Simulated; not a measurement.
# Be(0001) + 1 ML Li (hollow) / vacuum / Be(0001): current against voltage, part 2 of 2

Wanted: I(V), the biased transmission and the potential profile of Be(0001) + 1 ML Li (hollow) / vacuum / Be(0001).

unnamed code; plane-wave DFT, PBE, PAW files; relaxation of a short slab with its outermost layers held (the session's first sound run).

So far. Step 2 (Relaxation of a short slab): The largest force component on a free atom ends at 0.027 eV/Å, under the tolerance of 0.03, after 4 steps.

## Step 3: Current against voltage

Bulk layers are now laid under and over the relaxed middle, so that the leads repeat exactly. The density is solved on a 10×10 mesh with one point along the slab's normal, since vacuum closes the cell; the transmission takes a finer 22×22 mesh, because tunnelling weighs small parts of the zone. The current is taken at 300 K, and the energy step of 0.036 eV resolves that Fermi function; the density is filled with the wider smearing of 0.1 eV, which the coarser mesh needs. The outer part of each lead acts as a reservoir. Both signs of the bias are run because the two electrodes differ.

This step: plane-wave DFT, PBE, PAW files; density and current solved under bias between two reservoirs (Landauer), middle relaxed in a short slab, bulk layers laid on.

System of this step: Be(0001) + 1 ML Li (hollow) / vacuum / Be(0001). The cell holds 28 atoms: 27 Be and 1 Li. Its edges and angles: a = 2.287 Å, b = 2.287 Å, c = 66.067 Å, α = 90.0°, β = 90.0°, γ = 120.0°. It derives from Be. Regions: left lead, 15 atoms (14 Be and 1 Li); right lead, 13 atoms (13 Be). Vacuum lies along c.

The input, input.yaml:

```yaml
crystal:
  lattice:
    - [2.2866, 0.0, 0.0]
    - [-1.1433, 1.9802536883, 0.0]
    - [0.0, 0.0, 66.0673400285]
  atoms:
    - { symbol: Be, position: [0.3333333333, 0.6666666667, 0.1059525024] }
    - { symbol: Be, position: [0.0, 0.0, 0.1330710453] }
    - { symbol: Be, position: [0.3333333333, 0.6666666667, 0.1601895883] }
    - { symbol: Be, position: [0.0, 0.0, 0.1873081313] }
    - { symbol: Be, position: [0.3333333333, 0.6666666667, 0.2144266743] }
    - { symbol: Be, position: [0.0, 0.0, 0.2415452172] }
    - { symbol: Be, position: [0.3333333333, 0.6666666667, 0.2686637602] }
    - { symbol: Be, position: [0.0, 0.0, 0.2957823032] }
    - { symbol: Be, position: [0.3333333333, 0.6666666667, 0.3229008462] }
    - { symbol: Be, position: [0.0, 0.0, 0.3500193892] }
    - { symbol: Be, position: [0.3333333333, 0.6666666667, 0.3771379321] }
    - { symbol: Be, position: [0.0, 0.0, 0.4042564751] }
    - { symbol: Be, position: [0.3333333333, 0.6666666667, 0.4316310209] }
    - { symbol: Be, position: [0.0, 0.0, 0.4591666018] }
    - { symbol: Li, position: [0.3333333333, 0.6666666667, 0.4915736829] }
    - { symbol: Be, position: [0.0, 0.0, 0.5678630207] }
    - { symbol: Be, position: [0.3333333333, 0.6666666667, 0.5957435249] }
    - { symbol: Be, position: [0.0, 0.0, 0.6228620679] }
    - { symbol: Be, position: [0.3333333333, 0.6666666667, 0.6499806108] }
    - { symbol: Be, position: [0.0, 0.0, 0.6770991538] }
    - { symbol: Be, position: [0.3333333333, 0.6666666667, 0.7042176968] }
    - { symbol: Be, position: [0.0, 0.0, 0.7313362398] }
    - { symbol: Be, position: [0.3333333333, 0.6666666667, 0.7584547828] }
    - { symbol: Be, position: [0.0, 0.0, 0.7855733257] }
    - { symbol: Be, position: [0.3333333333, 0.6666666667, 0.8126918687] }
    - { symbol: Be, position: [0.0, 0.0, 0.8398104117] }
    - { symbol: Be, position: [0.3333333333, 0.6666666667, 0.8669289547] }
    - { symbol: Be, position: [0.0, 0.0, 0.8940474976] }
kpoints:
  mp_grid: { grid: [10, 10, 1] }
hamiltonian:
  xc: pbe
scf:
  occupations: { method: fermi_dirac, width: 0.1 }
  max_iter: 80
output:
  current_voltage:
    leads: [[4, 6], [22, 24]]
    bias: [0.5, -0.5, 1.0, -1.0]
    kmesh: [22, 22]
    de: 0.036
    electrode_ends: [14, 15]
  write_potential: true
  write_density: true
  volumetric_format: npy
  elf: true
```

Run with:

```sh
$ dft run input.yaml --threads 8 --pin off --max-ram 14336MiB --backend cpu --events-out ev --progress --plain --runs-dir out
```

Numbers of over 12 decimals in the logs are rounded to 6 here.

What it wrote:

```text
[...]
Crystal: 28 atoms, lattice volume = 299.156 Å³
Basis set: ecut = 420 eV, 5825 PW (Γ)
Bands: 57, of which v1, the nominal top of the filled ones, is band 29 counted from 1 (28 counted from 0)
Symmetry: 6 space group operations
[...]
k-points: 14 of 100 (time reversal used)
[...]
SCF iter   1: F=—  HF=-2706.922105 eV  |F-HF|=—  |Δ(HF+E_count)|=         —  Δρ=7.39e-3  dr2=4.63e1  ethr=1.77e-3  ⟨swp⟩=9.9  Hψ=5756  notcnv=0  defer=145
[...]
SCF iter   8: F=-2706.604881 eV  HF=-2706.604881 eV  |F-HF|=5.25e-9  |Δ(HF+E_count)|=   6.74e-9  Δρ=1.24e-6  dr2=1.40e-8  ethr=1.75e-10  ⟨swp⟩=20.2  Hψ=4974  notcnv=0
SCF 1 converged in 8 iterations: F = -2706.604881 eV  dr2 = 1.40e-8
[...]
bias +0 V, iteration  1: dr2 7.76e-2 eV, mean Fermi level 4.5852 eV
bias +0 V, iteration  2: dr2 7.48e-4 eV, mean Fermi level 4.5865 eV
bias +0 V, iteration  3: dr2 7.51e-5 eV, mean Fermi level 4.5869 eV
bias +0 V, iteration  4: dr2 1.05e-6 eV, mean Fermi level 4.5869 eV
bias +0 V, iteration  5: dr2 6.03e-8 eV, mean Fermi level 4.5869 eV
bias +0.5 V, iteration  1: dr2 5.34e1 eV, mean Fermi level 4.5689 eV
bias +0.5 V, iteration  2: dr2 4.71e0 eV, mean Fermi level 4.5831 eV
bias +0.5 V, iteration  3: dr2 2.48e-1 eV, mean Fermi level 4.5658 eV
bias +0.5 V, iteration  4: dr2 2.36e-3 eV, mean Fermi level 4.5705 eV
bias +0.5 V, iteration  5: dr2 7.46e-4 eV, mean Fermi level 4.5714 eV
bias +0.5 V, iteration  6: dr2 3.55e-5 eV, mean Fermi level 4.5717 eV
bias +0.5 V, iteration  7: dr2 6.70e-7 eV, mean Fermi level 4.5717 eV
bias +0.5 V, iteration  8: dr2 7.63e-7 eV, mean Fermi level 4.5718 eV
bias +0.5 V, iteration  9: dr2 7.77e-8 eV, mean Fermi level 4.5718 eV
bias -0.5 V, iteration  1: dr2 1.43e-2 eV, mean Fermi level 4.6010 eV
bias -0.5 V, iteration  2: dr2 6.22e-3 eV, mean Fermi level 4.5999 eV
bias -0.5 V, iteration  3: dr2 1.88e-4 eV, mean Fermi level 4.6003 eV
bias -0.5 V, iteration  4: dr2 7.71e-6 eV, mean Fermi level 4.6002 eV
bias -0.5 V, iteration  5: dr2 5.60e-6 eV, mean Fermi level 4.6002 eV
bias -0.5 V, iteration  6: dr2 3.11e-7 eV, mean Fermi level 4.6002 eV
bias -0.5 V, iteration  7: dr2 1.03e-7 eV, mean Fermi level 4.6002 eV
bias -0.5 V, iteration  8: dr2 5.83e-8 eV, mean Fermi level 4.6002 eV
bias +1 V, iteration  1: dr2 4.06e-2 eV, mean Fermi level 4.5582 eV
bias +1 V, iteration  2: dr2 2.72e-2 eV, mean Fermi level 4.5569 eV
bias +1 V, iteration  3: dr2 3.66e-3 eV, mean Fermi level 4.5572 eV
bias +1 V, iteration  4: dr2 4.57e-3 eV, mean Fermi level 4.5561 eV
bias +1 V, iteration  5: dr2 2.88e-4 eV, mean Fermi level 4.5558 eV
bias +1 V, iteration  6: dr2 4.19e-5 eV, mean Fermi level 4.5557 eV
bias +1 V, iteration  7: dr2 6.90e-6 eV, mean Fermi level 4.5557 eV
bias +1 V, iteration  8: dr2 1.25e-6 eV, mean Fermi level 4.5557 eV
bias +1 V, iteration  9: dr2 4.41e-7 eV, mean Fermi level 4.5557 eV
bias +1 V, iteration 10: dr2 1.01e-7 eV, mean Fermi level 4.5557 eV
bias +1 V, iteration 11: dr2 1.01e-8 eV, mean Fermi level 4.5557 eV
bias -1 V, iteration  1: dr2 1.25e0 eV, mean Fermi level 4.6087 eV
bias -1 V, iteration  2: dr2 1.14e-1 eV, mean Fermi level 4.6135 eV
bias -1 V, iteration  3: dr2 4.17e-3 eV, mean Fermi level 4.6139 eV
bias -1 V, iteration  4: dr2 9.39e-4 eV, mean Fermi level 4.6147 eV
bias -1 V, iteration  5: dr2 2.77e-4 eV, mean Fermi level 4.6146 eV
bias -1 V, iteration  6: dr2 2.63e-5 eV, mean Fermi level 4.6146 eV
bias -1 V, iteration  7: dr2 4.56e-6 eV, mean Fermi level 4.6147 eV
bias -1 V, iteration  8: dr2 1.31e-6 eV, mean Fermi level 4.6147 eV
bias -1 V, iteration  9: dr2 1.04e-7 eV, mean Fermi level 4.6147 eV
bias -1 V, iteration 10: dr2 1.53e-8 eV, mean Fermi level 4.6147 eV
transmission: 205 of 2028 steps passed
transmission: 416 of 2028 steps passed
[...]
transmission: 2028 of 2028 steps passed
WARN: The output density's exchange-correlation potential varies sharply where the density is thin. Do not read a vacuum level from v_tot or v_xc, or from such a field of the output density. On a cell that repeats whose density bears no net charge and no dipole along the vacuum's axis use v_es (v_loc + v_h of the components); under efield.dipole_correction with no amplitude use v_es + v_field, which holds any externa [...]
SCF converged after 8 iterations
Free energy (F): -2706.604881 eV
[...]
Internal energy: -2706.427459 eV  (E = F + TS)
E sigma→0 (E₀):  -2706.516170 eV
Entropy (-TS):   -0.177422 eV (-6.337 meV/atom)
Fermi energy:    4.579644 eV
[...]
--- Band table (eV; the first three rows and the last of 14) ---
  k-point 0: bands = [... 25 lower, -0.0013, 0.3291, 1.8456, 2.0006, 2.0180, 3.2253, 6.1580, 6.2526, ... 24 higher]
  k-point 1: bands = [... 25 lower, 0.3441, 0.6773, 2.1752, 2.3272, 2.3442, 3.5049, 6.2601, 6.3591, ... 24 higher]
  k-point 2: bands = [... 25 lower, 1.3598, 1.7095, 3.1401, 3.2869, 3.2997, 4.3107, 6.4894, 6.6009, ... 24 higher]
  k-point 13: bands = [... 25 lower, 4.3483, 4.4355, 4.4386, 4.4683, 4.5986, 4.6268, 4.7635, 4.7748, ... 24 higher]
--- Current–voltage curve ---
  leads      : [4, 6] from 7.00 to 26.71 and [22, 24] from 39.36 to 59.07 Å, reservoirs outside 19.54 and 46.53
  electrodes : end at 32.48 and 37.52 Å
  density    : 79 bands, filled at a thermal energy of 1.000e-1 eV; current at 300 K
  bias (V)   current (A)   every other point   every other energy   edges, levels   drop (V)   electrons moved   misfit (meV)   iterations
        +0      0.0000e0            0.0000e0             0.0000e0        0.0000e0     +0.000            0.00e0           82.2   5
      +0.5     8.1592e-9           5.7543e-9            8.1549e-9      5.8825e-12     +0.495           4.71e-3           81.7   9
      -0.5    -8.8869e-9          -6.1927e-9           -8.8831e-9      5.3892e-12     -0.493          -3.80e-3           78.0   8
        +1     1.6983e-8           8.8614e-9            1.6982e-8      3.5521e-12     +0.989           9.61e-3           80.7   11
        -1    -2.3154e-8          -1.0908e-8           -2.3160e-8      6.2511e-13     -0.970          -4.36e-3           60.6   10
  At 0 V the conductance is 2.9916e-8 S, 6.6068e11 S/m².
```

Run time: 83 s. Hardware: 8 threads of Arm Neoverse V1, shared host; peak memory 1.4 GiB.

This step gave:

- free energy: -2706.6049 eV
- energy at zero smearing: -2706.5162 eV
- Fermi energy: 4.580 eV
- conductance at 0 V: 6.61e11 S/m²
- conductance at 0 V per cell: 3.86e-4 G₀
- current at 0.5 V: 8.16e-9 A
- voltage drop at 0.5 V: 0.4950 V
- current at -0.5 V: -8.89e-9 A
- voltage drop at -0.5 V: -0.4933 V
- current at 1 V: 1.70e-8 A
- voltage drop at 1 V: 0.9895 V
- current at -1 V: -2.32e-8 A
- voltage drop at -1 V: -0.9702 V
- cell area: 4.528 Å²
- I/V at the lowest positive bias, per cell: 2.11e-4 G₀

Cell area 4.528 Å². Current through one cell, I against bias:

```tsv
bias (V)	current through one cell, I (nA)
-1.000	-23.2
-0.500	-8.89
0.000	0
0.500	8.16
1.000	17.0
```

Curves for up to five of the biases; the window between the two Fermi levels is ±V/2. Table of transmission per spin, zone mean by energy, zero at the mean Fermi level; read off at these points:

```tsv
energy (eV)	0 V	0.5 V	-0.5 V	1 V	-1 V
-0.792	-	-	-	1.3e-4	2.5e-4
-0.720	-	-	-	1.4e-4	2.4e-4
-0.648	-	-	-	1.7e-4	2.5e-4
-0.540	-	2.5e-4	3.2e-4	1.6e-4	2.6e-4
-0.468	-	2.7e-4	3.1e-4	1.6e-4	2.5e-4
-0.396	-	3.3e-4	3.3e-4	1.5e-4	2.3e-4
-0.324	-	3.2e-4	3.3e-4	1.0e-4	1.9e-4
-0.252	4.0e-4	2.8e-4	3.2e-4	1.1e-4	1.8e-4
-0.144	4.4e-4	2.8e-4	2.6e-4	1.1e-4	1.7e-4
-0.072	4.3e-4	1.8e-4	2.3e-4	9.1e-5	1.3e-4
0.000	3.8e-4	1.9e-4	2.2e-4	8.8e-5	1.2e-4
0.072	3.7e-4	1.9e-4	2.1e-4	2.5e-4	3.3e-4
0.144	3.4e-4	1.5e-4	1.9e-4	2.8e-4	3.8e-4
0.252	2.4e-4	2.0e-4	1.5e-4	2.7e-4	3.9e-4
0.324	-	2.2e-4	1.3e-4	2.9e-4	3.8e-4
0.396	-	1.2e-4	9.7e-5	4.4e-4	4.3e-4
0.468	-	1.4e-4	9.1e-5	4.8e-4	6.7e-4
0.540	-	3.9e-5	4.5e-5	4.5e-4	5.9e-4
0.648	-	-	-	3.1e-4	3.5e-4
0.720	-	-	-	2.8e-4	3.6e-4
0.792	-	-	-	2.3e-4	2.9e-4
```

The open channels of the leads at 0 V, zone mean by energy, zero at the Fermi level:

```tsv
energy (eV)	channels left	channels right
-0.288	0.248	0.223
-0.252	0.223	0.223
-0.216	0.223	0.223
-0.180	0.223	0.223
-0.144	0.223	0.223
-0.108	0.198	0.198
-0.072	0.198	0.198
-0.036	0.198	0.186
0.000	0.186	0.186
0.036	0.186	0.186
0.072	0.186	0.186
0.108	0.161	0.161
0.144	0.161	0.161
0.180	0.136	0.136
0.216	0.136	0.136
0.252	0.136	0.136
0.288	0.136	0.136
```

Hartree potential energy less that at 0 V, planar mean against z:

```tsv
z (Å)	0.5 V (eV)	-0.5 V (eV)	1 V (eV)	-1 V (eV)
0.0	-0.0147	0.0133	-0.0293	0.0262
2.5	0.0968	-0.0963	0.194	-0.194
5.0	0.205	-0.202	0.410	-0.407
7.5	0.234	-0.235	0.468	-0.467
10.0	0.235	-0.237	0.469	-0.473
12.5	0.235	-0.238	0.468	-0.473
15.0	0.235	-0.234	0.468	-0.464
17.5	0.234	-0.228	0.466	-0.451
20.0	0.234	-0.233	0.467	-0.457
22.5	0.234	-0.234	0.467	-0.460
25.0	0.233	-0.233	0.466	-0.448
27.5	0.233	-0.232	0.465	-0.443
30.0	0.234	-0.232	0.467	-0.434
32.5	0.235	-0.228	0.470	-0.386
35.0	-0.0237	0.0599	-0.0243	0.118
37.5	-0.254	0.232	-0.512	0.393
40.0	-0.263	0.256	-0.528	0.485
42.5	-0.264	0.259	-0.529	0.496
45.0	-0.263	0.262	-0.526	0.517
47.5	-0.258	0.261	-0.517	0.514
50.0	-0.259	0.262	-0.519	0.518
52.5	-0.267	0.262	-0.533	0.523
55.0	-0.266	0.263	-0.535	0.525
57.5	-0.265	0.262	-0.530	0.526
60.0	-0.261	0.258	-0.523	0.516
62.5	-0.173	0.171	-0.345	0.342
65.0	-0.0622	0.0603	-0.124	0.121
```

Valence density in the ca plane at fractional y = 0.667, with atoms of Be and Li within 0.2 Å of it. It is the smooth field of the valence electrons, not physical close to the nuclei.

Values in e/Å³, 5 rows by 16 columns, each cell a mean:
```
0.2 0.3 0.2 0.2 0.2 0.3 0.2 0.2 0.1 0.1 0.0 0.0 0.0 0.1 0.2 0.2
0.3 0.3 0.3 0.3 0.3 0.3 0.2 0.2 0.1 0.2 0.0 0.0 0.0 0.1 0.3 0.2
0.3 0.2 0.3 0.3 0.3 0.2 0.3 0.2 0.5 2.6 0.0 0.0 0.0 0.1 0.3 0.2
0.3 0.2 0.3 0.3 0.3 0.2 0.3 0.2 0.7 3.5 0.0 0.0 0.0 0.1 0.3 0.2
0.3 0.2 0.3 0.3 0.3 0.2 0.3 0.2 0.2 0.4 0.0 0.0 0.0 0.1 0.3 0.2
```
Columns run along c (16.0 Å, from fractional 0.35 to 0.60 of the cell), rows up along a (2.3 Å). Atoms in or near the plane, at fractional coordinates: Be at (0.38, 0.33), Be at (0.43, 0.33), Li at (0.49, 0.33), Be at (0.60, 0.33).

Electrostatic potential energy in the ca plane at fractional y = 0.667, with atoms of Be and Li within 0.2 Å of it. With pseudopotentials it is smooth inside the atoms' cores, unlike the true potential.

Ten even steps from '0' (-33 eV) to '9' (10 eV), each cell a mean:
```
68888888656888888865688888889999999998657888
68888888656888888865688888889999999998657888
78875688777886568877788876789999999998778886
88741378888873137888888743589999999999888873
88610058888860006888898620278999999999988850
88610058888860006888898620278999999999988850
88741378888873137888888743589999999999888873
78875688777886568877788876789999999998778886
```
Columns run along c (16.0 Å, from fractional 0.35 to 0.60 of the cell; values clipped at the 3rd and 97th percentile), rows up along a (2.3 Å). Atoms in or near the plane, at fractional coordinates: Be at (0.38, 0.33), Be at (0.43, 0.33), Li at (0.49, 0.33), Be at (0.60, 0.33).

ELF in the ca plane at fractional y = 0.667, with atoms of Be and Li within 0.2 Å of it. It is the smooth field of the valence electrons, not physical close to the nuclei.

Values in units of 1e-1, 5 rows by 16 columns, each cell a mean:
```
4.7 6.0 5.6 3.2 5.7 6.0 4.7 4.7 5.0 3.0 6.7 1.3 1.7 5.5 4.2 5.7
5.6 4.4 5.7 4.9 5.6 4.6 5.5 5.6 3.4 1.1 5.4 1.3 1.8 6.3 5.7 5.2
6.7 1.0 5.0 7.2 4.6 1.2 6.6 6.9 2.8 5.5 3.2 1.1 2.0 7.3 7.5 3.7
6.7 0.7 4.9 7.4 4.4 0.9 6.7 7.0 3.0 6.5 2.9 1.1 2.0 7.4 7.7 3.5
6.0 3.4 5.6 5.7 5.4 3.6 5.9 6.1 2.8 1.4 4.7 1.2 1.8 6.6 6.4 4.9
```
Columns run along c (16.0 Å, from fractional 0.35 to 0.60 of the cell), rows up along a (2.3 Å). Atoms in or near the plane, at fractional coordinates: Be at (0.38, 0.33), Be at (0.43, 0.33), Li at (0.49, 0.33), Be at (0.60, 0.33).

The biased cycles converged, and the potential of a lead differs from one period to the next by at most 82 meV, more than the few hundredths of an eV wanted.

By hand: at 1 V the transmission averages 2.2e-4 per spin between −V/2 and V/2, so I ≈ G0 T V = 7.748×10⁻⁵ S × 2.2e-4 × 1 V = 1.7e-8 A, against 1.7e-8 A from the program's sum.

## Step 4: Differences of the sweep

This step: plane-wave DFT, PBE, PAW files; density and current solved under bias between two reservoirs (Landauer), differences of the sweep.

Table of dI/dV by differences by bias:

```tsv
bias (V)	dI/dV by differences (G0 a cell)
-0.750	3.7e-4
-0.250	2.3e-4
0.250	2.1e-4
0.750	2.3e-4
```

Rectification, by row:

```tsv
|V| (V)	I(+V) / |I(-V)|
0.5	0.9181
1	0.7335
```

## Step 5: Summary of results

```json
{
  "conductance at 0 V": "6.6e11 S/m²",
  "current density at -1 V": "-5.11e11 A/m²",
  "current density at -0.5 V": "-1.96e11 A/m²",
  "current density at 0.5 V": "1.80e11 A/m²",
  "current density at 1 V": "3.75e11 A/m²",
  "voltage drop at 1 V": "0.989 V"
}
```

The junction passes 3.8e11 A/m² at 1 V and has a conductance of 6.6e11 S/m² at 0 V. With 3.9e-4 G0 per surface cell the junction is in the tunnelling regime. 98.9 % of the bias falls between the cuts in the two leads at 1 V, the rest at the reservoirs. The conductance at 0 V is 1.8 times I/V at 0.5 V: the 0 V transmission averaged over ±0.25 eV is 3.7e-4; the step from there to 2.1e-4 is the change of the transmission under bias. The leads' potential fails to repeat by up to 82 meV, more than the few hundredths of an eV wanted. On every other k-point the current differs by up to 53 % (at -1 V), so these currents give the order of magnitude alone. After relaxation the Li layer stands 2.1 Å over the lower face and 5.0 Å under the upper one. A full monolayer in a 1×1 cell is an idealisation; many of these adsorbates order at lower coverage.

[Logs are printed without paths, hosts, clocks, repeated set-up lines and the standing remarks that a program may print on its own settings, such as how far it seeks lower states.]

[Hosts, paths, dates, database ids (printed as entryN), source tags and the programs' standing remarks are cut or masked in the printed files.]
